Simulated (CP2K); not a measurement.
**Inner-shell spectrum of acetylacetonitrile**

Where do the core excitations of acetylacetonitrile lie (C K edge), and which settings decide that?

Program: CP2K 2026.2. Level of theory: linear-response TDDFT with core-valence separation, all-electron GAPW. Results are calculated unless marked as measured.

Report form: the programs' logs are mostly left out.

## 1. The structure

Bond lengths: C1–C2 1.508 Å, C2–O3 1.229 Å, C2–C4 1.510 Å, C4–C5 1.463 Å, C5–N6 1.161 Å, C1–H7 1.093 Å, C1–H8 1.094 Å, C1–H9 1.093 Å, C4–H10 1.095 Å, C4–H11 1.095 Å. Angles: C1–C2–O3 120.4°, C1–C2–C4 115.8°, O3–C2–C4 123.7°, C2–C1–H7 109.6°, C2–C1–H8 109.8°, C2–C1–H9 109.6°, H7–C1–H8 108.8°, H7–C1–H9 110.2°, H8–C1–H9 108.8°, C2–C4–C5 112.8°, C2–C4–H10 108.1°, C2–C4–H11 108.1°, C5–C4–H10 109.7°, C5–C4–H11 109.7°.

## 2. Relaxing the start structure

The start structure is a rough guess, built from the bonding pattern.

Contents of run.inp:

```
&GLOBAL
  PROJECT mol
  RUN_TYPE GEO_OPT
  PRINT_LEVEL LOW
  PREFERRED_DIAG_LIBRARY SCALAPACK
&END GLOBAL
&MOTION
  &GEO_OPT
    OPTIMIZER BFGS
    MAX_ITER 60
    MAX_FORCE 6.0E-4
    MAX_DR 6.0E-3
    RMS_DR 3.0E-3
  &END GEO_OPT
&END MOTION
&FORCE_EVAL
  &DFT
    BASIS_SET_FILE_NAME BASIS_MOLOPT_UZH
    POTENTIAL_FILE_NAME POTENTIAL_UZH
    CHARGE 0
    &MGRID
      CUTOFF 320
      REL_CUTOFF 40
    &END MGRID
    &SCF
      EPS_SCF 1.0E-6
      MAX_SCF 60
    &END SCF
    &XC
      &XC_FUNCTIONAL PBE
      &END XC_FUNCTIONAL
    &END XC
  &END DFT
  &SUBSYS
    &CELL
      ABC 13 13 13
      PERIODIC XYZ
    &END CELL
    &TOPOLOGY
      &CENTER_COORDINATES
      &END CENTER_COORDINATES
    &END TOPOLOGY
    &COORD
      C    -1.633400   -0.122100    0.087500
      C    -0.288400    0.460600   -0.267800
      O    -0.212400    1.518300   -0.889900
      C     0.913200   -0.332900    0.186700
      C     2.181600    0.290900   -0.192000
      N     3.222000    0.730500   -0.460300
      H    -1.723700   -0.199900    1.173800
      H    -2.428700    0.528500   -0.287000
      H    -1.738600   -1.108000   -0.372000
      H     0.861600   -0.433300    1.276000
      H     0.846800   -1.332700   -0.255100
    &END COORD
    &KIND C
      BASIS_SET TZV2P-MOLOPT-PBE-GTH-q4
      POTENTIAL GTH-PBE-q4
    &END KIND
    &KIND O
      BASIS_SET TZV2P-MOLOPT-PBE-GTH-q6
      POTENTIAL GTH-PBE-q6
    &END KIND
    &KIND N
      BASIS_SET TZV2P-MOLOPT-PBE-GTH-q5
      POTENTIAL GTH-PBE-q5
    &END KIND
    &KIND H
      BASIS_SET TZV2P-MOLOPT-PBE-GTH-q1
      POTENTIAL GTH-PBE-q1
    &END KIND
  &END SUBSYS
&END FORCE_EVAL
```

Run with:

```sh
OMP_NUM_THREADS=2 cp2k.psmp -i run.inp -o run.out
```

It took 3.7 min on 2 threads of Arm Neoverse V2, shared host; peak memory 1.2 GiB.

The optimisation converged. Bond lengths (Å): C1–C2 1.511, C2–O3 1.218, C2–C4 1.547, C4–C5 1.455, C5–N6 1.163, C–H 1.094 to 1.102.

## 3. C K edge, PBEh(45%), aug-cc-pVDZ

One atom of each bonding pattern is excited: C1 (bonded to C and 3 H), C2 (bonded to 2 C and O), C4 (bonded to 2 C and 2 H) and C5 (bonded to C and N).

Contents of run.inp:

```
&GLOBAL
  PROJECT mol
  RUN_TYPE ENERGY
  PRINT_LEVEL LOW
  PREFERRED_DIAG_LIBRARY SCALAPACK
&END GLOBAL
&FORCE_EVAL
  &DFT
    BASIS_SET_FILE_NAME EMSL_BASIS_SETS
    POTENTIAL_FILE_NAME POTENTIAL
    AUTO_BASIS RI_XAS MEDIUM
    CHARGE 0
    &MGRID
      CUTOFF 300
      REL_CUTOFF 50
      NGRIDS 5
    &END MGRID
    &QS
      METHOD GAPW
    &END QS
    &POISSON
      PERIODIC NONE
      PSOLVER WAVELET
    &END POISSON
    &SCF
      SCF_GUESS ATOMIC
      EPS_SCF 1.0E-07
      MAX_SCF 60
    &END SCF
    &XC
      &XC_FUNCTIONAL
        &HYB_GGA_XC_PBEH
          _BETA 0.45
        &END HYB_GGA_XC_PBEH
      &END XC_FUNCTIONAL
      &HF
        FRACTION 0.45
        &MEMORY
          MAX_MEMORY 4800
        &END MEMORY
      &END HF
    &END XC
    &XAS_TDP
      &DONOR_STATES
        DEFINE_EXCITED BY_INDEX
        ATOM_LIST 1 2 4 5
        STATE_TYPES 1s 1s 1s 1s
        N_SEARCH 6
        LOCALIZE
      &END DONOR_STATES
      TAMM_DANCOFF T
      N_EXCITED 30
      GRID C 150 200
      &KERNEL
        RI_REGION 3
        &XC_FUNCTIONAL
          &HYB_GGA_XC_PBEH
            _BETA 0.45
          &END HYB_GGA_XC_PBEH
        &END XC_FUNCTIONAL
        &EXACT_EXCHANGE
          FRACTION 0.45
        &END EXACT_EXCHANGE
      &END KERNEL
    &END XAS_TDP
    &LOCALIZE
    &END LOCALIZE
  &END DFT
  &SUBSYS
    &CELL
      ABC 14 14 14
      PERIODIC NONE
    &END CELL
    &TOPOLOGY
      &CENTER_COORDINATES
      &END CENTER_COORDINATES
    &END TOPOLOGY
    &COORD
      C    -1.642008   -0.113966    0.082620
      C    -0.310526    0.497380   -0.288289
      O    -0.199790    1.542687   -0.903323
      C     0.919367   -0.317326    0.176055
      C     2.201173    0.272569   -0.176997
      N     3.233768    0.731259   -0.452259
      H    -1.720729   -0.228987    1.174155
      H    -2.457276    0.517533   -0.281828
      H    -1.733363   -1.122575   -0.348261
      H     0.860656   -0.447567    1.268789
      H     0.848729   -1.331007   -0.250661
    &END COORD
    &KIND C
      BASIS_SET aug-cc-pVDZ
      POTENTIAL ALL
    &END KIND
    &KIND O
      BASIS_SET aug-cc-pVDZ
      POTENTIAL ALL
    &END KIND
    &KIND N
      BASIS_SET aug-cc-pVDZ
      POTENTIAL ALL
    &END KIND
    &KIND H
      BASIS_SET aug-cc-pVDZ
      POTENTIAL ALL
    &END KIND
  &END SUBSYS
&END FORCE_EVAL
```

Run time: 87 s. Hardware: 2 threads; peak memory 2.1 GiB; 2.5 min of CPU time.

183 basis functions. The leading line of an atom is its first one with 35 % of the strongest within 2.5 eV of its lowest line over the strength cut. The first lines with a strength over 0.0015, states within 0.01 eV together:

| atom | energy (eV) | states | strength, one atom |
| --- | --- | --- | --- |
| C1 (bonded to C and 3 H) | 284.00 | 1 | 0.0081 |
|  | 284.98 | 1 | 0.0246 |
|  | 285.07 | 1 | 0.0162 |
|  | 285.56 | 1 | 0.0097 |
|  | 285.88 | 1 | 0.0105 |
|  | 286.34 | 1 | 0.0018 |
|  | 286.60 | 1 | 0.0078 |
| C2 (bonded to 2 C and O) | 282.15 | 1 | 0.0712 |
|  | 287.13 | 1 | 0.0031 |
|  | 287.67 | 1 | 0.0171 |
|  | 288.42 | 1 | 0.0050 |
|  | 289.48 | 1 | 0.0112 |
|  | 289.92 | 1 | 0.0028 |
|  | 290.35 | 1 | 0.0017 |
| C4 (bonded to 2 C and 2 H) | 284.86 | 1 | 0.0118 |
|  | 285.37 | 1 | 0.0155 |
|  | 285.75 | 1 | 0.0017 |
|  | 286.65 | 1 | 0.0092 |
|  | 286.79 | 1 | 0.0027 |
|  | 286.96 | 1 | 0.0063 |
|  | 287.15 | 1 | 0.0310 |
| C5 (bonded to C and N) | 282.53 | 1 | 0.0533 |
|  | 282.58 | 1 | 0.0552 |
|  | 287.02 | 1 | 0.0045 |
|  | 287.39 | 2 | 0.0067 |
|  | 287.83 | 1 | 0.0043 |
|  | 288.84 | 1 | 0.0032 |
|  | 290.03 | 1 | 0.0018 |

On this uncorrected scale the thresholds (GW2X ionisation energy less its shift, from the run below) lie at C1 286.8, C2 289.5, C4 287.9 and C5 287.4 eV; lines above them are discretised continuum.

Broadened with Gaussians of full width 0.5 eV, alike atoms added (oscillator strength per eV; rows of zeros left out):

| E (eV) | sum | C1 | C2 | C4 |
| --- | --- | --- | --- | --- |
| 281.50 | 0.001 | 0.000 | 0.001 | 0.000 |
| 281.75 | 0.022 | 0.000 | 0.022 | 0.000 |
| 282.00 | 0.110 | 0.000 | 0.103 | 0.000 |
| 282.25 | 0.194 | 0.000 | 0.121 | 0.000 |
| 282.50 | 0.231 | 0.000 | 0.035 | 0.000 |
| 282.75 | 0.137 | 0.000 | 0.003 | 0.000 |
| 283.00 | 0.024 | 0.001 | 0.000 | 0.000 |
| 283.25 | 0.001 | 0.000 | 0.000 | 0.000 |
| 283.50 | 0.001 | 0.001 | 0.000 | 0.000 |
| 283.75 | 0.008 | 0.007 | 0.000 | 0.000 |
| 284.00 | 0.017 | 0.015 | 0.000 | 0.002 |
| 284.25 | 0.009 | 0.008 | 0.000 | 0.002 |
| 284.50 | 0.011 | 0.005 | 0.000 | 0.005 |
| 284.75 | 0.056 | 0.036 | 0.000 | 0.020 |
| 285.00 | 0.101 | 0.075 | 0.000 | 0.024 |
| 285.25 | 0.079 | 0.049 | 0.000 | 0.029 |
| 285.50 | 0.054 | 0.028 | 0.000 | 0.026 |
| 285.75 | 0.039 | 0.030 | 0.000 | 0.009 |
| 286.00 | 0.025 | 0.023 | 0.000 | 0.002 |
| 286.25 | 0.017 | 0.013 | 0.000 | 0.003 |
| 286.50 | 0.036 | 0.016 | 0.000 | 0.017 |
| 286.75 | 0.057 | 0.013 | 0.001 | 0.037 |
| 287.00 | 0.087 | 0.006 | 0.005 | 0.065 |
| 287.25 | 0.097 | 0.013 | 0.010 | 0.059 |
| 287.50 | 0.096 | 0.030 | 0.025 | 0.025 |
| 287.75 | 0.103 | 0.040 | 0.030 | 0.019 |
| 288.00 | 0.066 | 0.033 | 0.011 | 0.014 |
| 288.25 | 0.046 | 0.020 | 0.008 | 0.013 |
| 288.50 | 0.056 | 0.015 | 0.011 | 0.026 |
| 288.75 | 0.068 | 0.024 | 0.006 | 0.029 |
| 289.00 | 0.066 | 0.027 | 0.005 | 0.027 |
| 289.25 | 0.073 | 0.015 | 0.014 | 0.041 |
| 289.50 | 0.077 | 0.008 | 0.022 | 0.044 |
| 289.75 | 0.051 | 0.006 | 0.014 | 0.030 |
| 290.00 | 0.042 | 0.005 | 0.008 | 0.026 |
| 290.25 | 0.039 | 0.003 | 0.006 | 0.026 |
| 290.50 | 0.046 | 0.007 | 0.007 | 0.026 |
| 290.75 | 0.061 | 0.013 | 0.017 | 0.022 |
| 291.00 | 0.051 | 0.008 | 0.020 | 0.009 |
| 291.25 | 0.043 | 0.007 | 0.012 | 0.006 |

## 4. GW2X correction, C K edge

Changed: GW2X switched on. The orbitals of the earlier run with this functional and basis are copied in, so most of the SCF is skipped.

Edit run.inp of step 3 so:

```diff
@@ -25,3 +25,3 @@
     &SCF
-      SCF_GUESS ATOMIC
+      SCF_GUESS RESTART
       EPS_SCF 1.0E-07
@@ -64,2 +64,4 @@
       &END KERNEL
+      &GW2X
+      &END GW2X
     &END XAS_TDP
```

Wall time 35 s (2 threads); peak memory 2.2 GiB; 60 s of CPU time.

The closing ENERGY line (-283.707 Ha) differs from the SCF total energy (-285.108 Ha); it is printed after the GW2X step and isn't used here.

Against PBEh(45%) in aug-cc-pVDZ, the leading lines move by +6.45 eV (C1, to 291.43), +6.51 eV (C2, to 288.66), +6.16 eV (C4, to 291.02) and +6.66 eV (C5, to 289.19).

```csv
atom,GW2X shift (eV),core ionisation energy (eV),leading line (eV),term value (eV)
C1,6.45,293.24,291.43,1.81
C2,6.51,296.06,288.66,7.40
C4,6.16,294.10,291.02,3.08
C5,6.67,294.03,289.19,4.84
```

## 5. Another functional, C K edge

Changed: functional from PBEh(45%) to PBEh(60%).

Edit run.inp of step 3 so:

```diff
@@ -32,3 +32,3 @@
         &HYB_GGA_XC_PBEH
-          _BETA 0.45
+          _BETA 0.60
         &END HYB_GGA_XC_PBEH
@@ -36,3 +36,3 @@
       &HF
-        FRACTION 0.45
+        FRACTION 0.6
         &MEMORY
@@ -57,3 +57,3 @@
           &HYB_GGA_XC_PBEH
-            _BETA 0.45
+            _BETA 0.60
           &END HYB_GGA_XC_PBEH
@@ -61,3 +61,3 @@
         &EXACT_EXCHANGE
-          FRACTION 0.45
+          FRACTION 0.6
         &END EXACT_EXCHANGE
```

The job ended after 90 s (2 threads; peak memory 2.1 GiB; 2.6 min of CPU time).

Against PBEh(45%) in aug-cc-pVDZ, the leading lines move by +3.72 eV (C1, to 288.70), +3.63 eV (C2, to 285.78) and +3.86 eV (C5, to 286.39); the strength of C1's goes from 0.0246 to 0.0141. For C4 the rule picks another line of the list in the two runs, so no shift is given. The next line of C1 over the strength cut lies 0.85 eV higher, against 0.09.

## 6. Another basis, C K edge

Changed: basis from aug-cc-pVDZ to pc-2.

Edit run.inp of step 3 so:

```diff
@@ -91,3 +91,3 @@
     &KIND C
-      BASIS_SET aug-cc-pVDZ
+      BASIS_SET pc-2
       POTENTIAL ALL
@@ -95,3 +95,3 @@
     &KIND O
-      BASIS_SET aug-cc-pVDZ
+      BASIS_SET pc-2
       POTENTIAL ALL
@@ -99,3 +99,3 @@
     &KIND N
-      BASIS_SET aug-cc-pVDZ
+      BASIS_SET pc-2
       POTENTIAL ALL
@@ -103,3 +103,3 @@
     &KIND H
-      BASIS_SET aug-cc-pVDZ
+      BASIS_SET pc-2
       POTENTIAL ALL
```

It took 1.8 min on 2 threads; peak memory 3.1 GiB; 3.2 min of CPU time.

Against PBEh(45%) in aug-cc-pVDZ, the leading lines move by -0.07 eV (C1, to 284.91), -0.30 eV (C2, to 281.85), -0.22 eV (C4, to 284.64) and -0.36 eV (C5, to 282.17); the strength of C1's goes from 0.0246 to 0.0342. The next line of C1 over the strength cut lies 0.14 eV higher, against 0.09.

```csv
atom,energy (eV),states,"strength, one atom"
C1 (bonded to C and 3 H),283.92,1,0.0112
,284.91,1,0.0342
,285.05,1,0.0249
,285.55,1,0.0104
C2 (bonded to 2 C and O),281.85,1,0.0749
,287.00,1,0.0091
,287.54,1,0.0138
,288.79,1,0.0078
C4 (bonded to 2 C and 2 H),284.64,1,0.0132
,285.12,1,0.0158
,285.59,1,0.0023
,286.69,1,0.0215
C5 (bonded to C and N),282.17,1,0.0557
,282.23,1,0.0578
,286.81,1,0.0034
,287.04,1,0.0084
```

## 7. Full TDDFT, C K edge

Changed: the Tamm–Dancoff approximation dropped. The orbitals of the earlier run with this functional and basis are copied in, so most of the SCF is skipped.

Edit run.inp of step 3 so:

```diff
@@ -25,3 +25,3 @@
     &SCF
-      SCF_GUESS ATOMIC
+      SCF_GUESS RESTART
       EPS_SCF 1.0E-07
@@ -50,3 +50,3 @@
       &END DONOR_STATES
-      TAMM_DANCOFF T
+      TAMM_DANCOFF F
       N_EXCITED 30
```

Run time: 32 s. Hardware: 2 threads; peak memory 2.1 GiB.

Against PBEh(45%) in aug-cc-pVDZ, the leading lines stay where they were.

## 8. Another input, C K edge

In this try the input is made faulty on purpose, to show what that does.

Edit run.inp of step 3 so:

```diff
@@ -27,3 +27,3 @@
       EPS_SCF 1.0E-07
-      MAX_SCF 60
+      MAX_SCF 3
     &END SCF
```

Run time: 21 s. Hardware: 2 threads; peak memory 2 GiB.

The fault put into the input: the SCF is cut at three steps.

## 9. The C K edge level by level

```csv
level,exact exchange (%),C1 (eV),C2 (eV),C4 (eV),C5 (eV)
PBEh(45%),45,284.98*,282.15,284.86,282.53
PBEh(60%),60,288.70*,285.78,289.49*,286.39
PBEh(45%) + GW2X,45,291.43*,288.66,291.02,289.19
```

Leading lines; a star marks one with a weaker line over the strength cut below it.

## 10. Results

| Quantity | Value |
| --- | --- |
| C 1s ionisation energy, PBEh(45%) + GW2X | C1 293.24, C2 296.06, C4 294.10 and C5 294.03 eV |
| C K edge, leading lines, PBEh(45%) + GW2X | C1 291.43 eV, C2 288.66 eV, C4 291.02 eV and C5 289.19 eV |

What this shows: At PBEh(45%) + GW2X the leading lines run from C2 (bonded to 2 C and O) to C1 (bonded to C and 3 H) over 2.77 eV. Lines are vertical, at one geometry, with no vibrational structure. GW2X ionisation energies and lines can be off by 1 to 2 eV either way, and a good line position may hide errors that cancel. These values hold no scalar relativity, about 0.1 eV for C 1s. Rydberg lines, and the discretised continuum above threshold, depend on the basis and the box.

[Logs are printed without paths, hosts, clocks, repeated set-up lines and the standing remarks that a program may print on its own settings, such as how far it seeks lower states.]

[Hosts, paths, dates, database ids (printed as entryN), source tags and the programs' standing remarks are cut or masked in the printed files.]
